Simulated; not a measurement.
# GeSe (model cell, started as NiAs type): a soft mode frozen in, part 2 of 2

Aim: this structure of GeSe (model cell, started as NiAs type) is to be tested for unstable modes, and one is followed downhill.

DFT PBEsol, scalar-relativistic, plane waves, PAW; PAW set soft_1.

So far, highest frequency on the path or at a solved wavevector (cm⁻¹): step 2 (phonons on a q mesh) 208. Also lowest frequency on the path (cm⁻¹): step 2 -90.3.

The structure was built from a prototype and need not be the compound's stable phase.

**4. The mode frozen in, largest atomic shift 0.08 Å**

The atoms are moved along the unstable eigenvector, the largest shift by 0.08 Å, with the cell fixed.

The input, input.yaml:

```yaml
crystal:
  lattice:
    - [-3.8334264189, 2.801e-06, 0.0]
    - [0.0, 0.0, -6.892626447]
    - [-1.9167204867, -9.9595325863, 0.0]
  atoms:
    - { symbol: Ge, position: [0.6666666543, -5.15e-08, 0.6666666915] }
    - { symbol: Ge, position: [0.3310396643, -0.0095275854, 0.3379206715] }
    - { symbol: Ge, position: [0.0022936815, 0.0095276369, 0.9954126371] }
    - { symbol: Ge, position: [0.3356270024, 0.4904724146, 0.3287459952] }
    - { symbol: Ge, position: [-0.0022935983, 0.5095272912, 0.0045871965] }
    - { symbol: Ge, position: [0.6666666791, 0.4999999485, 0.6666666419] }
    - { symbol: Se, position: [0.7777777778, 0.7544769288, 0.4444444444] }
    - { symbol: Se, position: [0.4444444444, 0.7442460555, 0.1111111111] }
    - { symbol: Se, position: [0.1111111111, 0.7512771781, 0.7777777778] }
    - { symbol: Se, position: [0.2222222222, 0.2487228772, 0.5555555556] }
    - { symbol: Se, position: [0.8888888889, 0.2557540432, 0.2222222222] }
    - { symbol: Se, position: [0.5555555556, 0.2455230332, 0.8888888889] }
kpoints:
  mp_grid: { grid: [10, 6, 10] }
hamiltonian:
  xc: pbesol
  pseudopotentials: { kind: paw, paw: { folder: soft_1 }, xc_functional: pbe }
scf:
  occupations: { method: methfessel_paxton, width: 0.2 }
output:
  forces: true
  stress: true
  eigenvalues: true
```

Run with:

```sh
dft run input.yaml --threads 4 --pin off --max-ram 10240MiB --backend cpu --events-out ev --progress --plain --runs-dir out
```

Numbers of over 12 decimals in the logs are rounded to 6 here.

Log:

```text
[...]
k-point 0: bands = [... 86 lower, 7.7660, 8.3673, 8.3711, 9.5320, 9.6823, 9.6860, 10.5071, 10.5633, ... 14 higher]
  k-point 1: bands = [... 86 lower, 7.7447, 8.3103, 8.4097, 9.5528, 9.6658, 9.8438, 10.4324, 10.4437, ... 14 higher]
  k-point 2: bands = [... 86 lower, 7.7908, 8.2328, 8.4342, 9.4526, 9.9709, 9.9949, 10.0344, 10.3554, ... 14 higher]
  k-point 171: bands = [... 86 lower, 6.8827, 6.8909, 7.7567, 7.7594, 9.8716, 9.8739, 11.1340, 11.1354, ... 14 higher]
[key lines of the parts left out:]
SCF converged after 10 iterations
Free energy (F): -58068.304665 eV
Fermi energy:    9.547907 eV
P = ⅓ Tr σ = 0.2633 GPa (2.633 kbar)
```

The job ended after 87 s (4 threads of Arm Neoverse V1, shared host; peak memory 3.1 GiB; 5.8 min of CPU time).

This step gave:

| Item | Value |
| --- | --- |
| pressure | 0.2633 GPa |
| energy from the undistorted cell | -0.57 meV/atom |

The energy, extrapolated to zero smearing, is -0.57 meV/atom against the undistorted cell.

The run ends at a pressure of 0.26 GPa, with forces up to 0.031 eV/Å.

**5. Energy along the mode, all amplitudes (two of the runs are shown above)**

An imaginary frequency means negative curvature, so the energy should fall and then rise again as anharmonic terms take over.

This step gave:

* depth at the lowest point sampled: 0.57 meV/atom
* largest atomic shift at that point: 0.08 Å

Energy from the parent against largest atomic shift:

```csv
largest atomic shift (Å),energy from the parent (meV/atom)
0.0000,0
0.0400,-0.181
0.0800,-0.57
0.1400,-0.498
0.2200,4.86
```

Displacement at unit largest shift by atom:

```csv
atom,x (Å),y (Å),z (Å),size
Ge1,0.00,0.00,0.00,0.00
Ge2,0.00,-0.57,0.82,1.00
Ge3,0.00,0.57,-0.82,1.00
Ge4,0.00,0.57,0.82,1.00
Ge5,0.00,-0.57,-0.82,1.00
Ge6,0.00,0.00,0.00,0.00
Se7,0.00,0.00,-0.39,0.39
Se8,0.00,0.00,0.50,0.50
Se9,0.00,0.00,-0.11,0.11
Se10,0.00,0.00,0.11,0.11
Se11,0.00,0.00,-0.50,0.50
Se12,0.00,0.00,0.39,0.39
```

The lowest of the steps tried is at 0.08 Å, 0.57 meV/atom below the parent; the bottom of the well need not coincide with a step.

**6. Relaxing from the distorted cell**

Starting from the lowest point found, all atoms and the cell are let go, so that strain and other modes of the same symmetry can join in.

input.yaml: that of step 4 with these lines changed.

```diff
@@ -29 +29,6 @@
   eigenvalues: true
+relax:
+  adjacent_minimum: "off"
+  f_tol: 0.002
+  max_steps: 120
+  cell: { stress_tol: 0.03 }
```

Log:

```text
[...]
Crystal: 12 atoms, lattice volume = 263.155 Å³
Basis set: ecut = 420 eV, 5133 PW (Γ), exchange–correlation on 54×96×144 points (8 copies of the dense FFT grid, shifted against one another)
Bands: 108, of which v1, the nominal top of the filled ones, is band 90 counted from 1 (89 counted from 0)
Symmetry: 4 space group operations
[...]
k-points: 172 of 600
[...]
SCF iter   1: F=—  HF=-58069.342834 eV  |F-HF|=—  |Δ(HF+E_count)|=         —  Δρ=3.00e-2  dr2=2.95e0  ethr=3.10e-3  ⟨swp⟩=5.2  Hψ=62645  notcnv=0
[...]
SCF iter  10: F=-58068.304665 eV  HF=-58068.304665 eV  |F-HF|=2.49e-8  |Δ(HF+E_count)|=   4.49e-8  S|Δr|=    0.00e0  Δρ=3.19e-6  dr2=4.63e-8  ethr=5.56e-11  ⟨swp⟩=9.1  Hψ=84055  notcnv=0
SCF 1 converged in 10 iterations: F = -58068.304665 eV  dr2 = 4.63e-8
[...]
relax step   1: F+E_penalty+E_count = -58068.30466544 eV  Δ(F+E_penalty+E_count) = +0.000e0 eV  max|allowed force component| = 2.246e-2 eV/Å  Δτ_max = 0.0000 Å  P = +0.263 GPa  Ω = 263.155 Å³  (10 SCF iters, dr2 threshold 1.00e-7 eV, accepted)
Crystal: 12 atoms, lattice volume = 265.551 Å³
Basis set: ecut = 420 eV, 5221 PW (Γ), exchange–correlation on 54×96×144 points (8 copies of the dense FFT grid, shifted against one another)
[...]
SCF iter   6: F=-58068.306011 eV  HF=-58068.306011 eV  |F-HF|=3.75e-8  |Δ(HF+E_count)|=   1.08e-7  S|Δr|=    0.00e0  Δρ=4.24e-6  dr2=5.65e-8  ethr=1.19e-10  ⟨swp⟩=5.1  Hψ=75016  notcnv=0
SCF 2 converged in 6 iterations: F = -58068.306011 eV  dr2 = 5.65e-8
relax step   2: F+E_penalty+E_count = -58068.30601051 eV  Δ(F+E_penalty+E_count) = -1.345e-3 eV  max|allowed force component| = 4.261e-2 eV/Å  Δτ_max = 0.0223 Å  P = -0.266 GPa  Ω = 265.551 Å³  energy of the carried Pulay correction = -3.060e-4 eV  (6 SCF iters, dr2 threshold 2.14e-7 eV, accepted)
Crystal: 12 atoms, lattice volume = 264.869 Å³
Basis set: ecut = 420 eV, 5205 PW (Γ), exchange–correlation on 54×96×144 points (8 copies of the dense FFT grid, shifted against one another)
[...]
SCF iter   5: F=-58068.307592 eV  HF=-58068.307592 eV  |F-HF|=5.56e-8  |Δ(HF+E_count)|=   8.95e-8  S|Δr|=    0.00e0  Δρ=4.80e-6  dr2=7.16e-8  ethr=1.71e-10  ⟨swp⟩=5.2  Hψ=68420  notcnv=0
SCF 3 converged in 5 iterations: F = -58068.307592 eV  dr2 = 7.16e-8
relax step   3: F+E_penalty+E_count = -58068.30759230 eV  Δ(F+E_penalty+E_count) = -1.582e-3 eV  max|allowed force component| = 3.159e-2 eV/Å  Δτ_max = 0.0055 Å  P = -0.081 GPa  Ω = 264.869 Å³  energy of the carried Pulay correction = -2.192e-4 eV  (5 SCF iters, dr2 threshold 3.08e-7 eV, accepted)
[...]
relax step   4: F+E_penalty+E_count = -58068.31335789 eV  Δ(F+E_penalty+E_count) = -5.766e-3 eV  max|allowed force component| = 3.348e-2 eV/Å  Δτ_max = 0.0736 Å  P = -0.001 GPa  Ω = 266.123 Å³  energy of the carried Pulay correction = -3.785e-4 eV  (7 SCF iters, dr2 threshold 6.24e-8 eV, accepted)
[...]
relax step   5: F+E_penalty+E_count = -58068.31427191 eV  Δ(F+E_penalty+E_count) = -9.140e-4 eV  max|allowed force component| = 5.249e-3 eV/Å  Δτ_max = 0.0097 Å  P = +0.004 GPa  Ω = 266.066 Å³  energy of the carried Pulay correction = -3.714e-4 eV  (6 SCF iters, dr2 threshold 7.01e-8 eV, accepted)
[...]
relax step   6: F+E_penalty+E_count = -58068.31430026 eV  Δ(F+E_penalty+E_count) = -2.835e-5 eV  max|allowed force component| = 1.054e-3 eV/Å  Δτ_max = 0.0017 Å  P = -0.000 GPa  Ω = 266.100 Å³  energy of the carried Pulay correction = -3.757e-4 eV  (6 SCF iters, dr2 threshold 1.72e-9 eV, accepted)
[...]
SCF iter   6: F=-58068.314689 eV  HF=-58068.314689 eV  |F-HF|=9.46e-11  |Δ(HF+E_count)|=  6.26e-10  S|Δr|=    0.00e0  Δρ=8.74e-8  dr2=2.92e-11  ethr=1.00e-12  ⟨swp⟩=3.1  Hψ=78792  notcnv=0
SCF 7 converged in 6 iterations: F = -58068.314689 eV  dr2 = 2.92e-11
[...]
relax step   7: F+E_penalty+E_count = -58068.31468866 eV  Δ(F+E_penalty+E_count) = -3.884e-4 eV  max|allowed force component| = 1.041e-3 eV/Å  Δτ_max = 0.0000 Å  P = -0.000 GPa  Ω = 266.100 Å³  stress off target by 5.86e-3 GPa  SCF on the basis re-selected at this cell (its energy is not comparable with the rows above)  (6 SCF iters)
basis re-selected at this cell: Δ(F+E_penalty+E_count) = -3.884e-4 eV, ΔP = +0.000 GPa vs the last step (what re-selecting the basis moved, of the pressure what is left beyond the Pulay correction that the steps carried, after the strain that the cell walked since its last selection, with what the two solves' SCF thresholds leave and, on support functions, any second-order correction that the steps lacked; it is no m [...]
SCF converged after 6 iterations
[...]
Free energy (F): -58068.314689 eV
[...]
Internal energy: -58068.318542 eV  (E = F + TS)
E sigma→0 (E₀):  -58068.315652 eV
Entropy (-TS):   0.003853 eV (0.321 meV/atom)
Fermi energy:    9.393250 eV
[...]
--- Forces (eV/Å), atoms counted from 1 ---
  atom   1  Ge     0.00000000     0.00000000     0.00000000
  atom   2  Ge    -0.00000000    -0.00051753    -0.00009076
  atom   3  Ge     0.00000000     0.00051753     0.00009076
  atom   4  Ge     0.00000000     0.00020645     0.00009785
  atom   5  Ge    -0.00000000    -0.00020645    -0.00009785
  atom   6  Ge     0.00000000     0.00000000     0.00000000
  atom   7  Se    -0.00000000    -0.00104078    -0.00044926
  atom   8  Se     0.00000000     0.00089502    -0.00047521
  atom   9  Se     0.00000000     0.00019453    -0.00008533
  atom  10  Se    -0.00000000    -0.00019453     0.00008533
  atom  11  Se    -0.00000000    -0.00089502     0.00047521
  atom  12  Se     0.00000000     0.00104078     0.00044926
  max |Σ_I F_I| component: 1.08e-19 eV/Å
--- Stress (GPa, compression-positive) ---
       -0.000424       0.000000      -0.000000
        0.000000      -0.000038      -0.005597
       -0.000000      -0.005597      -0.000487
  P = ⅓ Tr σ = -0.0003 GPa (-0.003 kbar)
--- Band table (eV; the first three rows and the last of 172) ---
  k-point 0: bands = [... 86 lower, 7.6070, 8.2095, 8.2318, 9.3784, 9.5630, 9.5770, 10.4350, 10.4461, ... 14 higher]
  k-point 1: bands = [... 86 lower, 7.5980, 8.1507, 8.2732, 9.4378, 9.5097, 9.7250, 10.2293, 10.4135, ... 14 higher]
  k-point 2: bands = [... 86 lower, 7.6372, 8.0654, 8.3078, 9.3389, 9.7850, 9.8051, 9.9182, 10.3577, ... 14 higher]
  k-point 171: bands = [... 86 lower, 6.8007, 6.8436, 7.6190, 7.6333, 9.6831, 9.6980, 10.9163, 10.9340, ... 14 higher]
--- Relaxed structure (6 steps of the walk, 6 accepted, 1 SCFs on fresh bases) ---
  F+E_penalty+E_count = -58068.31468866 eV   max|allowed force component| = 1.041e-3 eV/Å   (the final SCF, on the basis selected at the relaxed cell)
  cell:  # Å, volume = 266.1002 Å³
    - [-3.824382, 2.794398645978723e-6, 0]
    - [1.3672474673031353e-9, 0.0018712, -6.933584]
    - [-1.912198, -10.035203, 0.0027038]
  atoms:
    - { symbol: Ge, position: [0.666667, 6.906367838732663e-17, 0.666667] }
    - { symbol: Ge, position: [0.328341, -0.020190, 0.343318] }
    - { symbol: Ge, position: [0.00499244, 0.020190, 0.990015] }
    - { symbol: Ge, position: [0.337333, 0.478753, 0.325334] }
    - { symbol: Ge, position: [-0.00399979, 0.521247, 0.00799957] }
    - { symbol: Ge, position: [0.666667, 0.5, 0.666667] }
    - { symbol: Se, position: [0.776810, 0.755218, 0.446381] }
    - { symbol: Se, position: [0.442770, 0.741797, 0.114461] }
    - { symbol: Se, position: [0.111292, 0.752452, 0.777415] }
    - { symbol: Se, position: [0.222041, 0.247548, 0.555918] }
    - { symbol: Se, position: [0.890564, 0.258203, 0.218873] }
    - { symbol: Se, position: [0.556524, 0.244782, 0.886953] }
```

Elapsed: 9.9 min, on 4 threads; peak memory 3.2 GiB; 39 min of CPU time.

Relaxation path:

```csv
step,energy less that of the first step (eV),largest force component (eV/Å),pressure (GPa),volume (Å³)
1,0.0000,0.0225,0.26,263.15
2,-0.0013,0.0426,-0.27,265.55
3,-0.0029,0.0316,-0.08,264.87
4,-0.0087,0.0335,0.00,266.12
5,-0.0096,0.0052,0.00,266.07
6,-0.0096,0.0011,0.00,266.10
7*,-0.0100,0.0010,0.00,266.10
```

Relaxation steps marked * repeat the geometry before them on a plane-wave basis chosen anew for their cell, so energy and pressure can jump there.

The run keeps the 4 symmetry operations that it works with, so distortions that break them were not tested.

```csv
cell as run,before,after,change
a (Å),3.833,3.824,-0.2 %
b (Å),6.893,6.934,+0.6 %
c (Å),10.142,10.216,+0.7 %
α (°),90.00,90.03,+0.0 %
β (°),79.11,79.21,+0.1 %
volume (Å³/atom),21.93,22.18,+1.1 %
```

The atoms that moved most (Å, as changes of fractional coordinates times the final cell):

```csv
atom,dx,dy,dz,length
Ge2,0.000,-0.054,0.074,0.092
Ge3,0.000,0.054,-0.074,0.092
Ge5,0.000,-0.034,-0.081,0.088
Ge4,0.000,0.034,0.081,0.088
Se8,0.000,-0.034,0.017,0.038
Se11,0.000,0.034,-0.017,0.038
Se7,0.000,-0.019,-0.005,0.020
Se12,0.000,0.019,0.005,0.020
```

The relaxed structure:

```
Ge Se
1.0
    -3.82438    0.00000    0.00000
     0.00000    0.00187   -6.93358
    -1.91220  -10.03520    0.00270
Ge Se
6 6
Cartesian
  -3.8244 -6.6901 0.0018
  -1.9122 -3.4453 0.1409
  -1.9122 -9.9350 -0.1373
  -1.9122 -3.2639 -3.3186
  0.0000 -0.0793 -3.6141
  -3.8244 -6.6892 -3.4650
  -3.8244 -4.4781 -5.2352
  -1.9122 -1.1472 -5.1430
  -1.9122 -7.8001 -5.2151
  -1.9122 -5.5783 -1.7149
  -3.8244 -2.1959 -1.7897
  -3.8244 -8.9003 -1.6948
```

Numbers from this step:

```yaml
pressure: -3.16e-4 GPa
volume_per_atom: 22.18 Å³
```

The distorted start has space group C2/m; the relaxation ends in C2/m.

**7. The phases reached**

The phases reached along the modes that were followed are set side by side.

Energies are those of the first relaxation, on the mesh of the frozen mode; space group, volume and gap are those of the last relaxation. Phases, by row:

```csv
mode frozen in,space group,energy from parent (meV/atom),volume (Å³/atom),gap on mesh (eV),lowest zone-centre optical mode (cm⁻¹),largest shift (Å)
parent,P6_3/mmc,0,21.93,0,–,–
"q = (0, 0, 0), 90i cm⁻¹",P6_3mc,-28.66,23.37,0,51.5,0.237
"q = (0, 0.333, 0), 46i cm⁻¹",C2/m,-1.44,22.18,0,–,0.172
```

**8. What came out**

| Quantity | Value |
| --- | --- |
| unstable mode of the parent | q = (0, 0.333, 0), 46i cm⁻¹ |
| depth at the lowest point sampled | 0.57 meV/atom |
| largest atomic shift at that point | 0.08 Å |
| space group reached (within 0.01 Å) | C2/m |
| energy gained over the parent (first relaxation, on the mesh of the frozen mode) | 1.44 meV/atom |
| volume per atom, phase reached | 22.2 Å³ |

Along this mode the structure falls into C2/m, 1.44 meV/atom below the parent. At the parent's cell the well is 0.57 meV/atom deep on the steps tried, with its lowest point at a shift of 0.08 Å. Relaxing atoms and cell changes the gain by +0.87 meV/atom against the lowest step (energies at zero smearing). Most of the total comes from this relaxation. The modes of the phase reached were not computed on this path. How so shallow a well moves with the k mesh was not tested. Of the 2 patterns followed to their end from this parent, this one ends 27.2 meV/atom above the lowest, P6_3mc. Each path keeps the symmetry of its pattern, so a lower phase may lie along a pattern not tried. With no gap, or one that is small against the smearing, the frequencies hang on the k mesh and the smearing, most of all near Kohn anomalies. The PAW files were made for PBE and serve the other functionals too. The starting cell was built on a prototype and not taken from a measurement, so the phase need not exist.

[Logs are printed without paths, hosts, clocks, repeated set-up lines and the standing remarks that a program may print on its own settings, such as how far it seeks lower states.]

[Hosts, paths, dates, database ids (printed as entryN), source tags and the programs' standing remarks are cut or masked in the printed files.]
